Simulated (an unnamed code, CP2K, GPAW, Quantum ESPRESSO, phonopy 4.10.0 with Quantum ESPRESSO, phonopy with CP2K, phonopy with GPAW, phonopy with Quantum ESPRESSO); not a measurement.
**SrLiI3 (Pm-3m): modes at Γ in several programs**

Is this structure of SrLiI3 (Pm-3m) stable at the zone centre, and do the programs agree?

Method: DFT LDA, plane waves, GBRV ultrasoft pseudopotentials (first level), in Quantum ESPRESSO 7.5.

The structure was built from a prototype and need not be the compound's stable phase.

### Step 1. The starting structure

It takes space group Pm-3m (No. 221, cubic). The conventional cell has a = 6.625 Å, b = 6.625 Å, c = 6.625 Å, α = 90.00°, β = 90.00°, γ = 90.00°. Nearest to Li lie 12 I at 4.68 Å. Sr has 6 I at 3.31 Å nearest. I has 2 Sr at 3.31 Å nearest. Farther neighbours and most contacts between anions are not listed.

### Step 2. A first look

A cheap run with smearing and empty bands tells whether the crystal has a gap, which sets the smearing width and the k meshes later on.

This step: DFT LDA, scalar-relativistic, plane waves, PAW; PAW set soft_1 (unnamed code).

The input, input.yaml:

```yaml
crystal:
  lattice:
    - [6.6248, 0.0, 0.0]
    - [0.0, 6.6248, 0.0]
    - [0.0, 0.0, 6.6248]
  atoms:
    - { symbol: Li, position: [0.0, 0.0, 0.0] }
    - { symbol: Sr, position: [0.5, 0.5, 0.5] }
    - { symbol: I, position: [0.5, 0.5, 0.0] }
    - { symbol: I, position: [0.5, 0.0, 0.5] }
    - { symbol: I, position: [0.0, 0.5, 0.5] }
kpoints:
  mp_grid: { grid: [4, 4, 4] }
hamiltonian:
  xc: lda
  pseudopotentials: { kind: paw, paw: { folder: soft_1 }, xc_functional: pbe }
scf:
  occupations: { method: gaussian, width: 0.1 }
output:
  forces: true
  stress: true
  eigenvalues: true
```

On the command line:

```console
$ dft run input.yaml --threads 2 --pin off --max-ram 5120MiB --backend cpu --events-out ev --progress --plain --runs-dir out
```

Numbers of over 12 decimals in the logs are rounded to 6 here.

The log of the run:

```text
Engine: dft, aarch64-unknown-linux-gnu
Pseudopotentials: kind: paw
Pseudopotential: Li, paw, valence charge 3, recommended cutoff 420 eV (normal), soft_1/Li.paw
Pseudopotential: Sr, paw, valence charge 10, recommended cutoff 420 eV (normal), soft_1/Sr.paw
Pseudopotential: I, paw, valence charge 17, recommended cutoff 420 eV (normal), soft_1/I.paw
Functional definition: SPW92
  exchange = slater_x
  correlation = pw_c
Crystal: 5 atoms, lattice volume = 290.749 Å³
Basis set: ecut = 420 eV, 5695 PW (Γ)
Bands: 39, of which v1, the nominal top of the filled ones, is band 32 counted from 1 (31 counted from 0)
Symmetry: 48 space group operations
Space group: Pm-3m (ITA 221), of the structure as read, at distance tolerance 6.6e-5 Å
k-points: 10 of 64
Non-local potential: Li, projectors of the file, l = 0: 3, l = 1: 2, l = 2: 1
Non-local potential: Sr, projectors of the file, l = 0: 3, l = 1: 2, l = 2: 2
[...]
--- Forces (eV/Å), atoms counted from 1 ---
  atom   1  Li    -0.00000000    -0.00000000    -0.00000000
  atom   2  Sr    -0.00000000     0.00000000     0.00000000
  atom   3  I     -0.00000000     0.00000000     0.00000000
  atom   4  I      0.00000000    -0.00000000    -0.00000000
  atom   5  I      0.00000000    -0.00000000    -0.00000000
  max |Σ_I F_I| component: 2.54e-29 eV/Å
--- Stress (GPa, compression-positive) ---
       -2.145285       0.000000       0.000000
       -0.000000      -2.145285       0.000000
        0.000000       0.000000      -2.145285
  P = ⅓ Tr σ = -2.1453 GPa (-21.453 kbar)
--- Band table (eV; the first three rows and the last of 10) ---
  k-point 0: bands = [... 28 lower, 0.2992, 0.4447, 0.4447, 0.4447, 3.0296, 4.8105, 4.8105, 4.8105, ... 1 higher]
  k-point 1: bands = [... 28 lower, 0.1876, 0.2564, 0.4060, 0.4060, 3.4102, 4.8471, 5.0477, 5.1892, ... 1 higher]
  k-point 2: bands = [... 28 lower, 0.0201, 0.2150, 0.3997, 0.3997, 3.9880, 4.5544, 4.8860, 5.4422, ... 1 higher]
  k-point 9: bands = [... 28 lower, -0.4742, 0.7247, 0.7247, 0.7247, 3.5396, 6.0208, 6.0208, 6.0208, ... 1 higher]
[key lines of the parts left out:]
SCF converged after 9 iterations
Free energy (F): -25719.027713 eV
Fermi energy:    1.881443 eV
```

Run time: 3.2 s. Hardware: 2 threads of Arm Neoverse V2, shared host; peak memory 0.47 GiB.

Numbers from this step:

| Item | Value |
| --- | --- |
| pressure | -2.145 GPa |
| gap on the k-mesh | 2.305 eV |
| volume per atom | 58.15 Å³ |

A gap of 2.3 eV opens on this mesh, so the crystal is taken as an insulator; the start stands at -2.1 GPa.

### Step 3. The level's own cell, Quantum ESPRESSO LDA

A level has its own equilibrium cell, which is sought here; levels that aren't relaxed below take the first one's cell. Plane waves with GBRV ultrasoft potentials: the basis doesn't move with the atoms and converges with the cutoff.

This step: DFT LDA, plane waves, GBRV ultrasoft pseudopotentials (Quantum ESPRESSO 7.5).

The input, relax.py:

```python
import os
import numpy as np
from ase.io import read, write
from ase.calculators.espresso import Espresso, EspressoProfile
from ase.constraints import FixSymmetry
from ase.optimize import BFGS
from ase.filters import FrechetCellFilter

def calculator(label):
    return Espresso(profile=EspressoProfile(command='mpirun -n 2 pw.x -nk 2', pseudo_dir=os.path.abspath('pseudo')), directory=label,
                    pseudopotentials={'Li': 'Li.upf', 'Sr': 'Sr.upf', 'I': 'I.upf'}, kpts=(4, 4, 4),
                    input_data=dict(ecutwfc=61.0, ecutrho=366.0, occupations='smearing', smearing='gaussian', degauss=0.002, conv_thr=1e-10,
                                    mixing_beta=0.7, electron_maxstep=200, tprnfor=True, tstress=True))

atoms = read('POSCAR')
atoms.set_constraint(FixSymmetry(atoms, symprec=1e-3))
atoms.calc = calculator('relax')
opt = BFGS(FrechetCellFilter(atoms), trajectory='relax.traj')
if not opt.run(fmax=0.002, steps=80):
    raise RuntimeError('relaxation not converged')
print('cell', atoms.cell.cellpar().round(4), 'volume per atom', round(atoms.get_volume() / len(atoms), 4))
```

The input, POSCAR:

```
Li Sr I 
 1.0000000000000000
     6.6247999999999996    0.0000000000000000    0.0000000000000000
     0.0000000000000000    6.6247999999999996    0.0000000000000000
     0.0000000000000000    0.0000000000000000    6.6247999999999996
 Li  Sr  I  
   1   1   3
Direct
  0.0000000000000000  0.0000000000000000  0.0000000000000000
  0.5000000000000000  0.5000000000000000  0.5000000000000000
  0.5000000000000000  0.5000000000000000  0.0000000000000000
  0.5000000000000000  0.0000000000000000  0.5000000000000000
  0.0000000000000000  0.5000000000000000  0.5000000000000000
```

On the command line:

```console
$ python relax.py
```

The log of the run:

```text
[clock times left out]
Step          Energy          fmax
BFGS:    0    -3795.558667        0.782761
BFGS:    1    -3795.584596        0.763420
BFGS:    2    -3795.922548        0.343932
BFGS:    3    -3795.980669        0.123326
BFGS:    4    -3795.988225        0.012206
BFGS:    5    -3795.988254        0.000349
cell [ 6.1945  6.1945  6.1945 90.     90.     90.    ] volume per atom 47.5393
```

Step by step:

```csv
step,energy less that of the first step (eV),volume (Å³)
1,0.0000,290.75
2,-0.0259,288.80
3,-0.3639,256.15
4,-0.4220,232.15
5,-0.4296,238.25
6,-0.4296,237.70
```

```
conventional cell, symmetrised  before  after   change
                         a (Å)   6.625  6.195   -6.5 %
                         b (Å)   6.625  6.195   -6.5 %
                         c (Å)   6.625  6.195   -6.5 %
              volume (Å³/atom)   58.15  47.54  -18.2 %
```

Final coordinates:

```cif
data_structure
_symmetry_space_group_name_H-M 'P 1'
_symmetry_Int_Tables_number 1
_cell_length_a 6.1945
_cell_length_b 6.1945
_cell_length_c 6.1945
_cell_angle_alpha 90.000
_cell_angle_beta 90.000
_cell_angle_gamma 90.000
_cell_volume 237.70
loop_
_atom_site_label
_atom_site_type_symbol
_atom_site_fract_x
_atom_site_fract_y
_atom_site_fract_z
_atom_site_occupancy
Li1 Li 0.00000 0.00000 0.00000 1
Sr2 Sr 0.50000 0.50000 0.50000 1
I3 I 0.50000 0.50000 0.00000 1
I4 I 0.50000 0.00000 0.50000 1
I5 I 0.00000 0.50000 0.50000 1
```

Numbers from this step:

| Property | Result |
| --- | --- |
| volume per atom | 47.54 Å³ |

The cutoff is raised for this step, since the stress converges more slowly than the forces and a low one would shrink the cell.

### Step 4. Displaced cells, Quantum ESPRESSO LDA (own cell)

At the zone centre all cells move alike, so single atoms of the unit cell are moved, by 0.01 Å along the few directions that symmetry leaves unlike.

The input, forces.py:

```python
import os
import numpy as np
from ase.io import read, write
from ase.calculators.espresso import Espresso, EspressoProfile
from glob import glob

def calculator(label):
    return Espresso(profile=EspressoProfile(command='mpirun -n 2 pw.x -nk 2', pseudo_dir=os.path.abspath('pseudo')), directory=label,
                    pseudopotentials={'Li': 'Li.upf', 'Sr': 'Sr.upf', 'I': 'I.upf'}, kpts=(4, 4, 4),
                    input_data=dict(ecutwfc=45.0, ecutrho=270.0, occupations='smearing', smearing='gaussian', degauss=0.002, conv_thr=1e-10,
                                    mixing_beta=0.7, electron_maxstep=200, tprnfor=True, tstress=False))

forces = []
for name in sorted(glob('POSCAR-*')):
    atoms = read(name, format='vasp')
    atoms.calc = calculator(name.replace('POSCAR', 'disp'))
    forces.append(atoms.get_forces())
    print(name, 'energy', round(atoms.get_potential_energy(), 6), 'eV  largest force', round(float(abs(forces[-1]).max()), 5), 'eV/A', flush=True)
np.save('forces.npy', np.array(forces))
```

The input, POSCAR:

```
Li Sr I 
 1.0000000000000000
     6.1945174999999990    0.0000000000000000    0.0000000000000000
     0.0000000000000000    6.1945174999999990    0.0000000000000000
     0.0000000000000000    0.0000000000000000    6.1945174999999990
 Li  Sr  I  
   1   1   3
Direct
  0.0000000000000000  0.0000000000000000  0.0000000000000000
  0.5000000000000000  0.5000000000000000  0.5000000000000000
  0.5000000000000000  0.5000000000000000  0.0000000000000000
  0.5000000000000000  0.0000000000000000  0.5000000000000000
  0.0000000000000000  0.5000000000000000  0.5000000000000000
```

The input, displace.py:

```python
import phonopy
from phonopy.interface.calculator import read_crystal_structure, write_supercells_with_displacements

cell, info = read_crystal_structure('POSCAR', interface_mode='vasp')
ph = phonopy.Phonopy(cell, supercell_matrix=[1, 1, 1], primitive_matrix='P')
ph.generate_displacements(distance=0.01)
write_supercells_with_displacements('vasp', ph.supercell, ph.supercells_with_displacements)
ph.save('phonopy_disp.yaml')
print(len(ph.supercells_with_displacements), 'displaced supercells of', len(ph.supercell), 'atoms')
```

On the command line:

```console
$ python displace.py
$ python forces.py
```

The log of the run:

```text
POSCAR-001 energy -3795.987742 eV  largest force 0.00571 eV/A
POSCAR-002 energy -3795.987441 eV  largest force 0.05179 eV/A
POSCAR-003 energy -3795.987544 eV  largest force 0.04346 eV/A
```

The largest force components lie between 0.0057 and 0.052 eV/Å. The forces are taken at 45 Ry, well under the cutoff of the relaxation, so they carry a larger basis error.

### Step 5. From forces to phonons, Quantum ESPRESSO LDA (own cell)

Forces over shifts give the constants, symmetry fills in the rest, and the drift of the forces is removed so that the acoustic modes vanish at Γ.

The input, phonons.py:

```python
import numpy as np
import phonopy

ph = phonopy.load('phonopy_disp.yaml', produce_fc=False, is_nac=False)
f = np.load('forces.npy')
ph.forces = f - f.mean(axis=1, keepdims=True)
ph.produce_force_constants()
ph.symmetrize_force_constants()
ph.run_qpoints([[0, 0, 0]])
print('THz', np.round(ph.qpoints.frequencies[0], 3))
ph.set_irreps([0, 0, 0], degeneracy_tolerance=0.05)
ph.show_irreps()
```

On the command line:

```console
$ python phonons.py
```

The log of the run:

```text
THz [-4.565 -4.565 -4.565 -0.788 -0.788 -0.788 -0.     0.     0.     1.003
  1.003  1.003  4.967  4.967  4.967]

-------------------------------
  Irreducible representations
-------------------------------
q-point: [0. 0. 0.]
Point group: m-3m
Point group at q-point: m-3m

Original rotation matrices:

     1         2         3         4         5         6
 --------  --------  --------  --------  --------  --------
  1  0  0  -1  0  0   0 -1  0   0  1  0  -1  0  0   1  0  0
  0  1  0   0 -1  0   1  0  0  -1  0  0   0 -1  0   0  1  0
  0  0  1   0  0 -1   0  0  1   0  0 -1   0  0  1   0  0 -1

     7         8         9        10        11        12
 --------  --------  --------  --------  --------  --------
  0  1  0   0 -1  0   1  0  0  -1  0  0   0 -1  0   0  1  0
 -1  0  0   1  0  0   0 -1  0   0  1  0  -1  0  0   1  0  0
  0  0  1   0  0 -1   0  0 -1   0  0  1   0  0 -1   0  0  1

    13        14        15        16        17        18
 --------  --------  --------  --------  --------  --------
 -1  0  0   1  0  0   0  1  0   0 -1  0   0  0  1   0  0 -1
  0  1  0   0 -1  0   1  0  0  -1  0  0   1  0  0  -1  0  0
  0  0 -1   0  0  1   0  0 -1   0  0  1   0  1  0   0 -1  0

    19        20        21        22        23        24
 --------  --------  --------  --------  --------  --------
  0  0  1   0  0 -1   0  0  1   0  0 -1   0  0  1   0  0 -1
  0 -1  0   0  1  0  -1  0  0   1  0  0   0  1  0   0 -1  0
  1  0  0  -1  0  0   0 -1  0   0  1  0  -1  0  0   1  0  0

    25        26        27        28        29        30
 --------  --------  --------  --------  --------  --------
  0  0 -1   0  0  1   0  0 -1   0  0  1   0  0 -1   0  0  1
  1  0  0  -1  0  0   0 -1  0   0  1  0  -1  0  0   1  0  0
  0 -1  0   0  1  0  -1  0  0   1  0  0   0  1  0   0 -1  0

    31        32        33        34        35        36
 --------  --------  --------  --------  --------  --------
  0  0 -1   0  0  1   0  1  0   0 -1  0   1  0  0  -1  0  0
[...]
37        38        39        40        41        42
 --------  --------  --------  --------  --------  --------
[...]
43        44        45        46        47        48
 --------  --------  --------  --------  --------  --------
[...]
Transformation matrix:

 1.000  0.000  0.000
 0.000  1.000  0.000
 0.000  0.000  1.000

Rotation matrices after transformation matrix:

     E         i        C4        S4       C4^2       sgh
 --------  --------  --------  --------  --------  --------
[...]
C4        S4       C4^2       sgh       C2        sgd
 --------  --------  --------  --------  --------  --------
[...]
C4^2       sgh       C2        sgd       C3        S6
 --------  --------  --------  --------  --------  --------
[...]
C2        sgd       C3        S6        C4        S4
 --------  --------  --------  --------  --------  --------
[...]
C3        S6        C2        sgd       C3        S6
 --------  --------  --------  --------  --------  --------
[...]
C4        S4        C3        S6        C4        S4
 --------  --------  --------  --------  --------  --------
[...]
0  1  0   0 -1  0   0  0  1   0  0 -1   0  0  1   0  0 -1
  1  0  0  -1  0  0   1  0  0  -1  0  0   0 -1  0   0  1  0

    C3        S6        C2        sgd       C3        S6
 --------  --------  --------  --------  --------  --------
  0 -1  0   0  1  0  -1  0  0   1  0  0   0 -1  0   0  1  0
  0  0  1   0  0 -1   0  0  1   0  0 -1   0  0 -1   0  0  1
 -1  0  0   1  0  0   0  1  0   0 -1  0   1  0  0  -1  0  0

    C2        sgd       C3        S6        C4        S4
 --------  --------  --------  --------  --------  --------
 -1  0  0   1  0  0   0  1  0   0 -1  0   1  0  0  -1  0  0
  0  0 -1   0  0  1   0  0 -1   0  0  1   0  0 -1   0  0  1
  0 -1  0   0  1  0  -1  0  0   1  0  0   0  1  0   0 -1  0

Character table:

  1 (  -4.565): T1u
    ( 3,   0.0) ( 3, 180.0) ( 1,   0.0) ( 1, 180.0) ( 1, 180.0) ( 1,   0.0)
    ( 1,   0.0) ( 1, 180.0) ( 1, 180.0) ( 1,   0.0) ( 1, 180.0) ( 1,   0.0)
    ( 1, 180.0) ( 1,   0.0) ( 1, 180.0) ( 1,   0.0) ( 0,   0.0) ( 0,   0.0)
    ( 1, 180.0) ( 1,   0.0) ( 0,   0.0) ( 0,   0.0) ( 1,   0.0) ( 1, 180.0)
    ( 0,   0.0) ( 0,   0.0) ( 1, 180.0) ( 1,   0.0) ( 0,   0.0) ( 0,   0.0)
    ( 1,   0.0) ( 1, 180.0) ( 0,   0.0) ( 0,   0.0) ( 1,   0.0) ( 1, 180.0)
    ( 0,   0.0) ( 0,   0.0) ( 1, 180.0) ( 1,   0.0) ( 0,   0.0) ( 0,   0.0)
    ( 1, 180.0) ( 1,   0.0) ( 0,   0.0) ( 0,   0.0) ( 1,   0.0) ( 1, 180.0)

  4 (  -0.788): T2u
    ( 3,   0.0) ( 3, 180.0) ( 1, 180.0) ( 1,   0.0) ( 1, 180.0) ( 1,   0.0)
    ( 1, 180.0) ( 1,   0.0) ( 1, 180.0) ( 1,   0.0) ( 1,   0.0) ( 1, 180.0)
    ( 1, 180.0) ( 1,   0.0) ( 1,   0.0) ( 1, 180.0) ( 0,   0.0) ( 0,   0.0)
    ( 1,   0.0) ( 1, 180.0) ( 0,   0.0) ( 0,   0.0) ( 1, 180.0) ( 1,   0.0)
    ( 0,   0.0) ( 0,   0.0) ( 1,   0.0) ( 1, 180.0) ( 0,   0.0) ( 0,   0.0)
    ( 1, 180.0) ( 1,   0.0) ( 0,   0.0) ( 0,   0.0) ( 1, 180.0) ( 1,   0.0)
    ( 0,   0.0) ( 0,   0.0) ( 1,   0.0) ( 1, 180.0) ( 0,   0.0) ( 0,   0.0)
    ( 1,   0.0) ( 1, 180.0) ( 0,   0.0) ( 0,   0.0) ( 1, 180.0) ( 1,   0.0)

  7 (  -0.000): T1u
[...]
10 (   1.003): T1u
[...]
13 (   4.967): T1u
    ( 3,   0.0) ( 3, 180.0) ( 1,   0.0) ( 1, 180.0) ( 1, 180.0) ( 1,   0.0)
    ( 1,   0.0) ( 1, 180.0) ( 1, 180.0) ( 1,   0.0) ( 1, 180.0) ( 1,   0.0)
    ( 1, 180.0) ( 1,   0.0) ( 1, 180.0) ( 1,   0.0) ( 0,   0.0) ( 0,   0.0)
    ( 1, 180.0) ( 1,   0.0) ( 0,   0.0) ( 0,   0.0) ( 1,   0.0) ( 1, 180.0)
    ( 0,   0.0) ( 0,   0.0) ( 1, 180.0) ( 1,   0.0) ( 0,   0.0) ( 0,   0.0)
    ( 1,   0.0) ( 1, 180.0) ( 0,   0.0) ( 0,   0.0) ( 1,   0.0) ( 1, 180.0)
    ( 0,   0.0) ( 0,   0.0) ( 1, 180.0) ( 1,   0.0) ( 0,   0.0) ( 0,   0.0)
    ( 1, 180.0) ( 1,   0.0) ( 0,   0.0) ( 0,   0.0) ( 1,   0.0) ( 1, 180.0)
```

Numbers from this step:

```yaml
highest_optical_zone_centre_mode_no_lo_to_term: 165.7 cm⁻¹
lowest_optical_zone_centre_mode: -152.3 cm⁻¹
```

No LO-TO term; unit eigenvectors of the mass-weighted matrix. Modes at Γ, with each element's share of the kinetic energy (negative means imaginary):

```
mode  frequency (cm⁻¹)  symmetry  Li %  Sr %  I %
   1            -152.3       T1u    97     0    3
   2            -152.3       T1u    97     0    3
   3            -152.3       T1u    97     0    3
   4             -26.3       T2u     0     0  100
   5             -26.3       T2u     0     0  100
   6             -26.3       T2u     0     0  100
   7               0.0       T1u     1    18   80
   8               0.0       T1u     1    18   80
   9               0.0       T1u     1    18   80
  10              33.5       T1u     2    29   69
  11              33.5       T1u     2    29   69
  12              33.5       T1u     2    29   69
  13             165.7       T1u     0    53   47
  14             165.7       T1u     0    53   47
  15             165.7       T1u     0    53   47
```

Displacements in mode 2 (-152.3 cm⁻¹), the largest set to 1:
```
Li1  0.00  0.03  1.00
Sr2  0.00  0.00  0.00
I3   0.00  0.00  0.00
I4   0.00  0.00 -0.03
I5   0.00  0.00 -0.03
```

Displacements in mode 4 (-26.3 cm⁻¹), the largest set to 1:
```
Li1  0.00  0.00  0.00
Sr2  0.00  0.00  0.00
I3  -1.00  0.05  0.00
I4   1.00  0.00  0.49
I5   0.00 -0.05 -0.49
```

The lowest optical mode at Γ is imaginary, 152i cm⁻¹.

### Step 6. The level's own cell, GPAW LDA

A level has its own equilibrium cell, which is sought here; levels that aren't relaxed below take the first one's cell. Plane waves don't move with the atoms and converge with the cutoff; the PAW setups add fixed atomic parts.

This step: DFT LDA, scalar-relativistic, plane waves, GPAW PAW setups (GPAW 26.7.0).

The input, relax.py:

```python
import os
import numpy as np
from ase.io import read, write
from gpaw import GPAW, PW, FermiDirac
from ase.constraints import FixSymmetry
from ase.optimize import BFGS
from ase.filters import FrechetCellFilter

def calculator(label):
    return GPAW(mode=PW(850), xc='LDA', kpts={'size': (4, 4, 4), 'gamma': True}, occupations=FermiDirac(0.01),
                convergence={'forces': 1e-4, 'density': 1e-7}, maxiter=200, txt=label + '.txt')

atoms = read('POSCAR')
atoms.set_constraint(FixSymmetry(atoms, symprec=1e-3))
atoms.calc = calculator('relax')
opt = BFGS(FrechetCellFilter(atoms), trajectory='relax.traj')
if not opt.run(fmax=0.002, steps=80):
    raise RuntimeError('relaxation not converged')
print('cell', atoms.cell.cellpar().round(4), 'volume per atom', round(atoms.get_volume() / len(atoms), 4))
```

POSCAR is that of step 4.

On the command line:

```console
$ mpirun -n 2 gpaw python relax.py
```

The log of the run:

```text
[clock times left out]
Step          Energy          fmax
BFGS:    0      -15.671336        0.029961
BFGS:    1      -15.671375        0.028636
BFGS:    2      -15.671779        0.000279
cell [ 6.2065  6.2065  6.2065 90.     90.     90.    ] volume per atom 47.816
cell [ 6.2065  6.2065  6.2065 90.     90.     90.    ] volume per atom 47.816
```

The steps of the relaxation:

| step | energy less that of the first step (eV) | volume (Å³) |
| --- | --- | --- |
| 1 | 0.0000 | 237.70 |
| 2 | 0.0000 | 237.76 |
| 3 | -0.0004 | 239.08 |

```
conventional cell, symmetrised  before  after  change
                         a (Å)   6.195  6.207  +0.2 %
                         b (Å)   6.195  6.207  +0.2 %
                         c (Å)   6.195  6.207  +0.2 %
              volume (Å³/atom)   47.54  47.82  +0.6 %
```

Final coordinates:

```xyz
5
Lattice="6.2065 0.0000 0.0000 0.0000 6.2065 0.0000 0.0000 0.0000 6.2065" Properties=species:S:1:pos:R:3 pbc="T T T"
Li    0.0000    0.0000    0.0000
Sr    3.1033    3.1033    3.1033
I     3.1033    3.1033    0.0000
I     3.1033    0.0000    3.1033
I     0.0000    3.1033    3.1033
```

Worked out from the results:

```yaml
volume_per_atom: 47.82 Å³
```

Its volume is 0.6 % above that of the first level. The cutoff is raised for this step, since the stress converges more slowly than the forces and a low one would shrink the cell.

[end of part 1 of 3]

[Host names and launcher messages were left out of these logs when they were recorded.]

[Logs are printed without paths, hosts, clocks, repeated set-up lines and the standing remarks that a program may print on its own settings, such as how far it seeks lower states.]

[Hosts, paths, dates, database ids (printed as entryN), source tags and the programs' standing remarks are cut or masked in the printed files.]
